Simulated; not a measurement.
# Simulated STM of V(110)-(2x2)-In surface alloy, part 4 of 4

What would an STM show on V(110)-(2x2)-In surface alloy at several biases?

Plane-wave DFT, PBE-D3(BJ), built-in PAW (the session's first sound run).

So far, work function, upper face (eV): step 2 (relaxing the slab, PBE D3(BJ)) 4.45; step 3 (band densities for the images, PBE D3(BJ)) 4.45; step 4 (another functional: hamiltonian.xc = "rpbe") 4.32; step 5 (another functional: hamiltonian.xc = "lda") 4.73.

### 7. The same run with other settings

This step: plane-wave DFT, PBE-D3(BJ), built-in PAW; Tersoff-Hamann images, but for the change named below.

Another changed input: it repeats the earlier run that gave the images with scf.occupations.method from fermi_dirac to cold, scf.occupations.width from 0.05 to 0.005 and hamiltonian.dispersion from d3bj to d4; its output block differs too.

Contents of input.yaml:

```yaml
crystal:
  lattice:
    - [5.2307934389, 0.0, 0.0]
    - [1.743597813, 4.9316393488, 0.0]
    - [0.0, 0.0, 23.7063874376]
  atoms:
    - { symbol: V, position: [0.0, 0.0, 0.3585531546] }
    - { symbol: V, position: [0.0, 0.5, 0.3585531546] }
    - { symbol: V, position: [0.5, 0.0, 0.3585531546] }
    - { symbol: V, position: [0.5, 0.5, 0.3585531546] }
    - { symbol: V, position: [0.25, 0.25, 0.4486327791] }
    - { symbol: V, position: [0.25, 0.75, 0.4486327791] }
    - { symbol: V, position: [0.75, 0.25, 0.4486327791] }
    - { symbol: V, position: [0.75, 0.75, 0.4486327791] }
    - { symbol: V, position: [0.0035994782, 0.0035994782, 0.5328118098] }
    - { symbol: V, position: [0.0027843672, 0.4972156328, 0.5351760568] }
    - { symbol: V, position: [0.4972156328, 0.0027843672, 0.5351760568] }
    - { symbol: V, position: [0.4964005218, 0.4964005218, 0.5328118098] }
    - { symbol: V, position: [0.25, 0.25, 0.6212177064] }
    - { symbol: V, position: [0.25, 0.75, 0.6111640013] }
    - { symbol: V, position: [0.75, 0.25, 0.6111640013] }
    - { symbol: In, position: [0.75, 0.75, 0.6469323602] }
kpoints:
  mp_grid: { grid: [12, 12, 1] }
hamiltonian:
  xc: pbe
  dispersion: d4
scf:
  occupations: { method: cold, width: 0.005 }
  convergence: { dr2_threshold: 1.0e-09 }
  n_extra_bands: 31
efield:
  axis: 3
  dipole_correction: true
  ramp_position: 0.97
  ramp_width: 0.06
output:
  band_densities: [{ e_range: [-0.5, 0] }, { e_range: [0, 0.5] }]
  write_potential: true
  write_density: true
  volumetric_format: npy
```

Started as:

```
$ dft run input.yaml --threads 4 --pin off --max-ram 6144MiB --backend cpu --events-out ev --progress --plain --runs-dir out
```

Numbers of over 12 decimals in the logs are rounded to 6 here.

The log of the run:

```text
[...]
Crystal: 16 atoms, lattice volume = 611.539 Å³
Basis set: ecut = 420 eV, 11899 PW (Γ)
Bands: 135, of which v1, the nominal top of the filled ones, is band 104 counted from 1 (103 counted from 0)
Symmetry: 4 space group operations
[...]
k-points: 43 of 144
[...]
SCF iter   1: F=—  HF=-49281.194399 eV  |F-HF|=—  |Δ(HF+E_count)|=         —  Δρ=1.78e-2  dr2=2.44e1  ethr=1.77e-3  p=0.073 e·Å  D=2.16e-2 V/Å  ΔV_dip=-0.51 eV  dr2_dipole=1.00e1  V_vac-E_F(+/−)=4.42/4.93 eV  ⟨swp⟩=10.0  Hψ=26770  notcnv=0  defer=522
[...]
SCF iter  13: F=-49280.939169 eV  HF=-49280.939169 eV  |F-HF|=2.76e-10  |Δ(HF+E_count)|=   1.84e-9  S|Δr|=    0.00e0  Δρ=2.83e-7  dr2=7.27e-10  ethr=1.00e-12  p=0.059 e·Å  D=1.75e-2 V/Å  ΔV_dip=-0.41 eV  dr2_dipole=1.36e-12  V_vac-E_F(+/−)=4.45/4.86 eV  ⟨swp⟩=13.7  Hψ=25610  notcnv=0
SCF 1 converged in 13 iterations: F = -49280.939169 eV  dr2 = 7.27e-10
[...]
SCF converged after 13 iterations
Stability not checked: this state was not tested for a lower state beside it, because cold or Methfessel-Paxton smearing, or corrected tetrahedra, fill the levels in a way that the test cannot read (fill_not_monotonic; see scf.lower_state_search)
Free energy (F): -49280.939169 eV
[...]
Internal energy: -49280.939239 eV  (E = F + TS)
E sigma→0 (E₀):  -49280.939192 eV
Entropy (-TS):   0.000070 eV (0.004 meV/atom)
Fermi energy:    3.114347 eV
Step filling:    the computed levels leave a gap of 0.0046 eV = 0.9 smearing widths at the electron count; against every level under it full and every level over it empty, smearing changes F+E_penalty+E_count by +0.051 meV and its σ→0 estimate by +0.028 meV
Dipole field:    D = 0.017453 V/Å  (p = 0.058985 e·Å, saw-weighted, corrected)
Work function:   Φ+ = 4.4488 eV   Φ− = 4.8626 eV
[...]
--- Band table (eV; the first three rows and the last of 43) ---
  k-point 0: bands = [... 100 lower, 3.1560, 3.2325, 3.2919, 3.4259, 3.5684, 3.6125, 3.8023, 4.0066, ... 27 higher]
  k-point 1: bands = [... 100 lower, 3.1272, 3.2299, 3.2414, 3.4180, 3.4965, 3.5403, 3.7899, 3.9433, ... 27 higher]
  k-point 2: bands = [... 100 lower, 3.0510, 3.1080, 3.1974, 3.3128, 3.3820, 3.4359, 3.7212, 3.7655, ... 27 higher]
  k-point 42: bands = [... 100 lower, 3.0646, 3.1131, 3.2194, 3.2277, 3.2447, 3.3083, 3.3562, 3.3715, ... 27 higher]
--- Band densities, each state counted as filled ---
  window                                       electrons  max residual (eV)  cut levels
  e_range: [-0.5, 0]                           14.444444             1.4e-6           0
  e_range: [0, 0.5]                             9.833333             5.0e-4           0
```

Run time: 4.9 min. Hardware: 4 threads of Arm Neoverse N1, shared host; peak memory 4.5 GiB.

This step gave:

```yaml
work_function_upper_face: 4.449 eV
work_function_lower_face: 4.863 eV
dipole_along_the_normal: 0.05899 e·Å
decay_constant_at_minus_0p5_v: 1.172 Å⁻¹
decay_constant_at_plus_0p5_v: 1.104 Å⁻¹
step_between_the_vacuum_levels: -0.4138 eV
```

Tip height over the top atom over a1 and a2. Constant current at the density 3.012e-04 e/Å^3, sample bias -0.5 V.

Values in Å, 12 rows by 16 columns, each cell a mean:
```
2.52 2.49 2.46 2.44 2.44 2.45 2.47 2.50 2.53 2.56 2.57 2.59 2.59 2.59 2.57 2.55
2.54 2.50 2.46 2.43 2.43 2.44 2.47 2.51 2.55 2.58 2.60 2.61 2.61 2.61 2.60 2.58
2.55 2.50 2.46 2.43 2.41 2.43 2.47 2.51 2.56 2.59 2.61 2.62 2.62 2.62 2.61 2.59
2.55 2.51 2.47 2.43 2.42 2.43 2.46 2.51 2.55 2.58 2.61 2.62 2.62 2.62 2.60 2.58
2.53 2.50 2.47 2.45 2.44 2.44 2.47 2.50 2.53 2.56 2.58 2.59 2.60 2.59 2.58 2.56
2.52 2.49 2.47 2.45 2.44 2.45 2.47 2.49 2.51 2.53 2.55 2.56 2.56 2.56 2.55 2.54
2.48 2.47 2.46 2.44 2.44 2.44 2.46 2.47 2.48 2.49 2.49 2.50 2.50 2.50 2.50 2.50
2.46 2.45 2.44 2.43 2.43 2.43 2.44 2.45 2.46 2.46 2.45 2.45 2.45 2.45 2.46 2.47
2.45 2.44 2.43 2.42 2.42 2.43 2.43 2.44 2.44 2.44 2.43 2.42 2.41 2.42 2.43 2.44
2.45 2.45 2.44 2.43 2.43 2.43 2.44 2.45 2.45 2.45 2.44 2.43 2.43 2.43 2.44 2.45
2.47 2.47 2.45 2.44 2.44 2.44 2.45 2.47 2.48 2.49 2.49 2.49 2.49 2.48 2.48 2.48
2.50 2.48 2.46 2.45 2.44 2.45 2.47 2.49 2.51 2.52 2.53 2.54 2.54 2.54 2.53 2.52
```
Columns: a1 from 0 to 0.944; rows upwards: a2 from 0 to 0.944.

Tip height over the top atom over a1 and a2. Constant current at the density 4.229e-04 e/Å^3, sample bias +0.5 V.

Ten even steps from '_' (2.40 Å) to '@' (2.67 Å):
```
::........::::--==++****####**++==--
--....____..::--==++**##%%%%%%##++==
--::..______..::==++##%%@@@@@@%%##++
==--..________::--++##%%@@@@@@@@%%**
++--::________..--==**%%@@@@@@@@%%##
++==::..______..::--++##%%@@@@@@%%##
++==--::..____....--==++##%%%%%%##**
++==--::::........::--==++**####****
==----::::::::......::----==++++++++
------::::::::::::......::----======
----::::::::::::::..........::::----
::::::::::----::::::..________..::::
::::::::::----::::::..__________..::
::::::----::::::::::::..__________..
::::::----::::::::::::::..________..
..::::::::::::::--------::::........
..::::::::::::------======----::....
......::::::::----==++++++++==----::
```
Columns: a1 from 0 to 0.944; rows upwards: a2 from 0 to 0.944.

```
                                      quantity  this run  earlier run  difference
                work function, upper face (eV)     4.449        4.451     -0.0024
                work function, lower face (eV)     4.863        4.854      0.0085
                 dipole along the normal (e·Å)   0.05899      0.05744      0.0015
                decay constant at -0.5 V (Å⁻¹)     1.172        1.173     -0.0012
corrugation at -0.5 V, setpoint from 2.5 Å (Å)    0.2174       0.2198     -0.0024
                decay constant at +0.5 V (Å⁻¹)     1.104        1.105     -4.5e-4
corrugation at +0.5 V, setpoint from 2.5 Å (Å)    0.2786       0.2765      0.0021
```

What moves beyond 0.01 in its unit (for the dipole 0.5 % and 5e-5 e·Å, for corrugations under 0.1 Å a tenth of their size): dipole along the normal (+0.00155 e·Å).

### 8. What came out

| Property | Result |
| --- | --- |
| work function | 4.45 eV |
| filled states, sample bias -0.1 V, setpoint the mean density at 2.5 Å | corrugation 0.24 Å, highest over In |
| filled states, sample bias -0.1 V, setpoint the mean density at 4 Å | corrugation 0.15 Å, highest 1.5 Å off the nearest upper atom (In) |
| filled states, sample bias -0.5 V, setpoint the mean density at 2.5 Å | corrugation 0.22 Å, highest over In |
| filled states, sample bias -0.5 V, setpoint the mean density at 4 Å | corrugation 0.083 Å, highest over In |
| filled states, sample bias -1 V, setpoint the mean density at 2.5 Å | corrugation 0.33 Å, highest over In |
| filled states, sample bias -1 V, setpoint the mean density at 4 Å | corrugation 0.15 Å, highest over In |
| empty states, sample bias +0.1 V, setpoint the mean density at 2.5 Å | corrugation 0.40 Å, highest over In |
| empty states, sample bias +0.1 V, setpoint the mean density at 4 Å | corrugation 0.28 Å, highest 1.5 Å off the nearest upper atom (In) |
| empty states, sample bias +0.5 V, setpoint the mean density at 2.5 Å | corrugation 0.28 Å, highest over In |
| empty states, sample bias +0.5 V, setpoint the mean density at 4 Å | corrugation 0.094 Å, highest over In |
| empty states, sample bias +1 V, setpoint the mean density at 2.5 Å | corrugation 0.17 Å, highest over In |
| empty states, sample bias +1 V, setpoint the mean density at 4 Å | corrugation 0.043 Å, highest over V |

The bright spots lie over In or, by bias and height, over a site between the upper atoms in the filled states and over In or, by bias and height, over a site between the upper atoms or, by bias and height, over V in the empty states, with corrugations from 0.043 to 0.40 Å. Between 3 and 5 Å the density falls as exp(−2κz) with κ from 1.08 to 1.19 Å⁻¹, so the current drops by a factor of 8.7 to 11 per ångström. Windows of 0.1 eV or less hold few states of the mesh, so their images are sensitive to sampling. The Tersoff-Hamann model takes an s-wave tip and leaves out forces between tip and sample. Images nearer than 3 Å are at the edge of what it can describe. The in-plane cell was held at the value typed in, not relaxed. The main runs have no spin polarisation; a magnetic state could lie lower and would change these results. Spin-orbit coupling is left out, which matters for the bands of elements this heavy.

[Logs are printed without paths, hosts, clocks, repeated set-up lines and the standing remarks that a program may print on its own settings, such as how far it seeks lower states.]

[Hosts, paths, dates, database ids (printed as entryN), source tags and the programs' standing remarks are cut or masked in the printed files.]
